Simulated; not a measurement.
Records of electronic-structure calculations.

## Al(111)/C(110) interface (116 atoms): support functions against a reference

The cell holds 116 atoms: 20 Al and 96 C. Cell: a = 7.577 Å, b = 9.920 Å, c = 22.532 Å, α = 90.0°, β = 90.0°, γ = 109.1°. It derives from Al and C. fcc Al(111), 2 repeat layers, 10 surface cells, strained +0.00 and -0.00 %; diamond-structure C(110), 6 layers, 8 cells, +0.13 and -1.67 %; outer planes 1.85 A apart, 12 A of vacuum above; not relaxed, displaced by a Gaussian of 0.02 A. Regions: Al, 20 atoms (20 Al); C, 96 atoms (96 C). Vacuum lies along c.

* method: Kohn-Sham DFT, PBE, PAW (set soft_2), plane waves (and 3 further levels or steps)
* program: unnamed code
* settings of one run: cutoff 420 eV, 2×2×1 k-mesh, Gaussian occupations, smearing width 0.05 eV, threads 4, repeats 1×1×1, PAW set soft 2
* cost: 10 runs, 43 min in all on 4 threads of Arm Neoverse V1, shared host (the runs of this entry)
* notes: The program’s warnings: slots ram shed and xc potential rough in thin density. 4 levels are partly filled, by over 2 % (on the run’s k-points): no clear gap opens at this level. Levels of broken or missing bonds inside a gap of the host would look the same. The geometry was built by rule, was displaced at random and isn’t relaxed at this level: its force components are 1.4 eV/Å r.m.s. The host structure and its lattice constant were typed by rule, without a check against the phase diagram. Beside vacuum, support functions can miss their usual error bounds without a warning. The main run has no spin polarisation, so any moments at edges, vacancies or dangling bonds can’t form in it.
* free energy per atom: -299.7785 eV/atom
* r.m.s. force component: 1.392 eV/Å
* wall time of the 10 DFT runs: 43 min

Against plane waves at 420 eV, the forces differ by 0.59 meV/Å (0.043 %) with support functions medium. Differences between support functions and plane waves include what basis error the plane-wave run still has.

[Hosts, paths, dates, database ids (printed as entryN), source tags and the programs' standing remarks are cut or masked in the printed files.]
